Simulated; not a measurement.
# Rb2NiF6 (started from the K2PtCl6 type) (Fm-3m): how robust is the cRPA U?

Wanted: the sensitivity and cost of U and J for Rb2NiF6 (started from the K2PtCl6 type) (Fm-3m).

Program: an electronic-structure code. Level of theory: constrained RPA on LDA, plane waves, PAW. Results are calculated unless marked as measured.

This is a report of a sequence of runs, with most program output left out.

The structure was built from a prototype and need not be the compound's stable phase.

### 1. Starting point

Symmetry: Fm-3m, No. 225, cubic system. The conventional cell has a = 8.125 Å, b = 8.125 Å, c = 8.125 Å, α = 90.00°, β = 90.00°, γ = 90.00°. Nearest to Rb lie 12 F at 2.89 Å. Nearest to Ni lie 6 F at 1.76 Å. F has 1 Ni at 1.76 Å and 4 Rb at 2.89 Å nearest. Farther neighbours and most contacts between anions are not listed.

The structure was relaxed with LDA. The structure type comes from a generator and need not be one that this composition takes. The structure was generated from a model, not taken from a measurement. The runs that relaxed it are not among those shown. The program's search for lower electronic states was switched off, so nothing shows that the state found is the lowest. The default PAW set here is soft_2. Its files were made with PBE.

### 2. Base: Ni eg, bands c1 to c2, 4×4×4 mesh, medium accuracy

Constrained RPA screens the interaction with every transition except those inside the target bands, which a later many-body model would treat itself.

Input file input.yaml:

```yaml
crystal:
  lattice:
    - [4.06270793, 4.06270793, 0.0]
    - [0.0, 4.06270793, 4.06270793]
    - [4.06270793, 0.0, 4.06270793]
  atoms:
    - { symbol: Rb, position: [0.25, 0.25, 0.25] }
    - { symbol: Rb, position: [0.75, 0.75, 0.75] }
    - { symbol: Ni, position: [0.0, 0.0, 0.0] }
    - { symbol: F, position: [0.217043658, 0.217043658, 0.782956342] }
    - { symbol: F, position: [0.782956342, 0.782956342, 0.217043658] }
    - { symbol: F, position: [0.217043658, 0.782956342, 0.217043658] }
    - { symbol: F, position: [0.782956342, 0.217043658, 0.782956342] }
    - { symbol: F, position: [0.782956342, 0.217043658, 0.217043658] }
    - { symbol: F, position: [0.217043658, 0.782956342, 0.782956342] }
kpoints:
  mp_grid: { grid: [8, 8, 8] }
hamiltonian:
  xc: lda
scf:
  occupations: { method: gaussian, width: 0.08 }
  n_extra_bands: 19
  max_iter: 150
  lower_state_search: "off"
output:
  crpa:
    kmesh: [4, 4, 4]
    target_bands: [c1, c2]
    projections: [{ species: Ni, l: d, shell: 3, orbitals: [dz2, dx2-y2] }]
  local_orbitals:
    kmesh: [8, 8, 8]
    orbitals: [{ species: Ni, l: d, shell: 3, orbitals: [dz2, dx2-y2] }]
    window: { bands: [c1, c2] }
    seedname: lo
```

Run with:

```sh
dft run input.yaml --threads 4 --pin off --max-ram 14745MiB --backend cpu --events-out ev --progress --plain --runs-dir out
```

Wall time 87 s (4 threads of Arm Neoverse V1, shared host); peak memory 1.1 GiB; 5.6 min of CPU time.

Numbers from this step:

- U: 5.367 eV
- U prime (inter-orbital): 4.407 eV
- J: 0.4801 eV
- bare V: 15.85 eV
- bare J: 0.8376 eV
- stated bound on U: 0.008012 eV
- U over bare V: 0.3385
- electrons in the window: 0
- head of the constrained inverse dielectric matrix: 0.4194
- least eigenvalue of the projection's overlap: 0.4566
- target functions: 2
- bands in the sums: 82
- r.m.s. miss of the model bands: 6.65e-5 eV
- width of the target bands: 0.3727 eV
- weight of the projected orbitals in the window: 0.4680

On the Ni eg shell, screening brings the on-site interaction from 15.9 eV down to U = 5.37 eV.

### 3. Changed: 2×2×2 mesh

input.yaml: that of step 2 with these lines changed.

```diff
@@ -26,9 +26,4 @@
   crpa:
-    kmesh: [4, 4, 4]
+    kmesh: [2, 2, 2]
     target_bands: [c1, c2]
     projections: [{ species: Ni, l: d, shell: 3, orbitals: [dz2, dx2-y2] }]
-  local_orbitals:
-    kmesh: [8, 8, 8]
-    orbitals: [{ species: Ni, l: d, shell: 3, orbitals: [dz2, dx2-y2] }]
-    window: { bands: [c1, c2] }
-    seedname: lo
```

Run time: 16 s. Hardware: 4 threads; peak memory 0.83 GiB; 58 s of CPU time.

This step gave:

```yaml
u: 5.398 eV
u_prime_inter_orbital: 4.437 eV
j: 0.4805 eV
bare_v: 15.95 eV
bare_j: 0.8374 eV
stated_bound_on_u: 0.008045 eV
u_over_bare_v: 0.3384
electrons_in_the_window: 0
head_of_the_constrained_inverse_dielectric_matrix: 0.4174
least_eigenvalue_of_the_projection_s_overlap: 0.4566
target_functions: 2
bands_in_the_sums: 82
width_of_the_target_bands: 0.3727 eV
weight_of_the_projected_orbitals_in_the_window: 0.4680
```

On the Ni eg shell, screening brings the on-site interaction from 16.0 eV down to U = 5.40 eV.

### 4. Changed: smooth pair densities

input.yaml: that of step 3 with these lines changed.

```diff
@@ -26,4 +26,5 @@
   crpa:
-    kmesh: [2, 2, 2]
+    kmesh: [4, 4, 4]
     target_bands: [c1, c2]
     projections: [{ species: Ni, l: d, shell: 3, orbitals: [dz2, dx2-y2] }]
+    pair_densities: pseudo
```

It took 87 s on 4 threads; peak memory 0.87 GiB; 5.3 min of CPU time.

Numbers from this step:

* U: 5.407 eV
* U prime (inter-orbital): 4.388 eV
* J: 0.5094 eV
* bare V: 15.85 eV
* bare J: 0.8376 eV
* stated bound on U: 0.01196 eV
* U over bare V: 0.3411
* electrons in the window: 0
* head of the constrained inverse dielectric matrix: 0.4199
* least eigenvalue of the projection's overlap: 0.4566
* target functions: 2
* bands in the sums: 82
* width of the target bands: 0.3727 eV
* weight of the projected orbitals in the window: 0.4680

On the Ni eg shell, screening brings the on-site interaction from 15.9 eV down to U = 5.41 eV.

### 5. Changed: sums over states on smooth products

input.yaml: that of step 4 with these lines changed.

```diff
@@ -29,2 +29,5 @@
     projections: [{ species: Ni, l: d, shell: 3, orbitals: [dz2, dx2-y2] }]
+    accuracy: sum_over_states
     pair_densities: pseudo
+    n_empty_bands: 78
+    ecut_chi: 136
```

Run time: 27 s. Hardware: 4 threads; peak memory 0.79 GiB; 1.8 min of CPU time.

This variant gives U = 5.90 eV against 5.37 eV. It is a finite sum over empty states with no bound on its error and stays out of the table below.

### 6. Changed: a hybrid parent, which the program doesn't serve

This step: constrained RPA on HSE06, plane waves, PAW.

input.yaml: that of step 5 with these lines changed.

```diff
@@ -18,3 +18,3 @@
 hamiltonian:
-  xc: lda
+  xc: hse06
 scf:
@@ -29,5 +29 @@
     projections: [{ species: Ni, l: d, shell: 3, orbitals: [dz2, dx2-y2] }]
-    accuracy: sum_over_states
-    pair_densities: pseudo
-    n_empty_bands: 78
-    ecut_chi: 136
```

The job ended after 0.03 s (4 threads; peak memory 0.032 GiB).

The input was rejected at the start.

The program's message: “Error: output.crpa with hamiltonian.xc: <hybrid> — the cRPA pass is not lent the exchange term, and with exact exchange the velocity is complete only between two filled bands or a filled and an empty …”

The fault put into this input: a hybrid parent, which the program doesn't serve.

### 7. Changed: volume +3 %

This step: constrained RPA on LDA, plane waves, PAW.

The cell differs from the one that the last finished run ended in (a 5.746 → 5.802 Å, b 5.746 → 5.802 Å, c 5.746 → 5.802 Å).

input.yaml: that of step 6 with these lines changed.

```diff
@@ -2,5 +2,5 @@
   lattice:
-    - [4.06270793, 4.06270793, 0.0]
-    - [0.0, 4.06270793, 4.06270793]
-    - [4.06270793, 0.0, 4.06270793]
+    - [4.1029353772, 4.1029353772, 0.0]
+    - [0.0, 4.1029353772, 4.1029353772]
+    - [4.1029353772, 0.0, 4.1029353772]
   atoms:
@@ -18,3 +18,3 @@
 hamiltonian:
-  xc: hse06
+  xc: lda
 scf:
@@ -29 +29,6 @@
     projections: [{ species: Ni, l: d, shell: 3, orbitals: [dz2, dx2-y2] }]
+  local_orbitals:
+    kmesh: [8, 8, 8]
+    orbitals: [{ species: Ni, l: d, shell: 3, orbitals: [dz2, dx2-y2] }]
+    window: { bands: [c1, c2] }
+    seedname: lo
```

The job ended after 93 s (4 threads; peak memory 1.1 GiB; 5.9 min of CPU time).

This step gave:

```
U                                                 : 5.336 eV
U prime (inter-orbital)                           : 4.386 eV
J                                                 : 0.4752 eV
bare V                                            : 15.72 eV
bare J                                            : 0.8353 eV
stated bound on U                                 : 0.008482 eV
U over bare V                                     : 0.3394
electrons in the window                           : 0
head of the constrained inverse dielectric matrix : 0.4226
least eigenvalue of the projection's overlap      : 0.4572
target functions                                  : 2
bands in the sums                                 : 82
r.m.s. miss of the model bands                    : 6.42e-5 eV
width of the target bands                         : 0.3509 eV
weight of the projected orbitals in the window    : 0.4685
```

On the Ni eg shell, screening brings the on-site interaction from 15.7 eV down to U = 5.34 eV.

### 8. Changed: r2SCAN

This step: constrained RPA on r2SCAN, plane waves, PAW.

input.yaml: that of step 7 with these lines changed.

```diff
@@ -2,5 +2,5 @@
   lattice:
-    - [4.1029353772, 4.1029353772, 0.0]
-    - [0.0, 4.1029353772, 4.1029353772]
-    - [4.1029353772, 0.0, 4.1029353772]
+    - [4.06270793, 4.06270793, 0.0]
+    - [0.0, 4.06270793, 4.06270793]
+    - [4.06270793, 0.0, 4.06270793]
   atoms:
@@ -18,3 +18,3 @@
 hamiltonian:
-  xc: lda
+  xc: r2scan
 scf:
@@ -29,6 +29 @@
     projections: [{ species: Ni, l: d, shell: 3, orbitals: [dz2, dx2-y2] }]
-  local_orbitals:
-    kmesh: [8, 8, 8]
-    orbitals: [{ species: Ni, l: d, shell: 3, orbitals: [dz2, dx2-y2] }]
-    window: { bands: [c1, c2] }
-    seedname: lo
```

The job ended after 2.1 min (4 threads; peak memory 1.4 GiB).

This step gave:

| Quantity | Value |
| --- | --- |
| U | 5.839 eV |
| U prime (inter-orbital) | 4.821 eV |
| J | 0.5093 eV |
| bare V | 16.48 eV |
| bare J | 0.8404 eV |
| stated bound on U | 0.009893 eV |
| U over bare V | 0.3542 |
| electrons in the window | 0 |
| head of the constrained inverse dielectric matrix | 0.4525 |
| least eigenvalue of the projection's overlap | 0.4836 |
| target functions | 2 |
| bands in the sums | 82 |
| width of the target bands | 0.3486 eV |
| weight of the projected orbitals in the window | 0.4944 |

On the Ni eg shell, screening brings the on-site interaction from 16.5 eV down to U = 5.84 eV.

### 9. Side by side

Times are wall times on 4 threads of Arm Neoverse V1, shared host, good to a factor of about two.

```tsv
run	bare V (eV)	U (eV)	J (eV)	bound on U (eV)	width (eV)	time
target window	15.85	5.367	0.480	0.0080	0.37	87 s
2×2×2 mesh	15.95	5.398	0.481	0.0080	0.37	16 s
smooth pair densities	15.85	5.407	0.509	0.0120	0.37	87 s
volume +3 %	15.72	5.336	0.475	0.0085	0.35	93 s
r2SCAN	16.48	5.839	0.509	0.0099	0.35	2.1 min
```

### 10. Outcome

```json
{"target window": "U 5.37 eV, J 0.48 eV", "2×2×2 mesh": "U 5.40 eV, J 0.48 eV", "smooth pair densities": "U 5.41 eV, J 0.51 eV", "volume +3 %": "U 5.34 eV, J 0.48 eV", "r2SCAN": "U 5.84 eV, J 0.51 eV"}
```

What this shows: 2×2×2 mesh moves U by +0.03 eV at 0.18 times the time. Smooth pair densities moves U by +0.04 eV. Volume +3 % moves U by −0.03 eV. r2SCAN moves U by +0.47 eV. The printed bound covers the solver alone, not the mesh, and no denser mesh than the base was run. The parent state is non-magnetic and the interaction static (zero frequency); U depends on the window and the orbitals, so it belongs to this model alone.

[Paths, hosts, dates, memory and timing lines, banners, echoed tables and standing remarks are left out of the program output.]

[Logs are printed without paths, hosts, clocks, repeated set-up lines and the standing remarks that a program may print on its own settings, such as how far it seeks lower states.]

[Runs of the session that timed out or met a known fault of the program may be left out.]

[Hosts, paths, dates, database ids (printed as entryN), source tags and the programs' standing remarks are cut or masked in the printed files.]
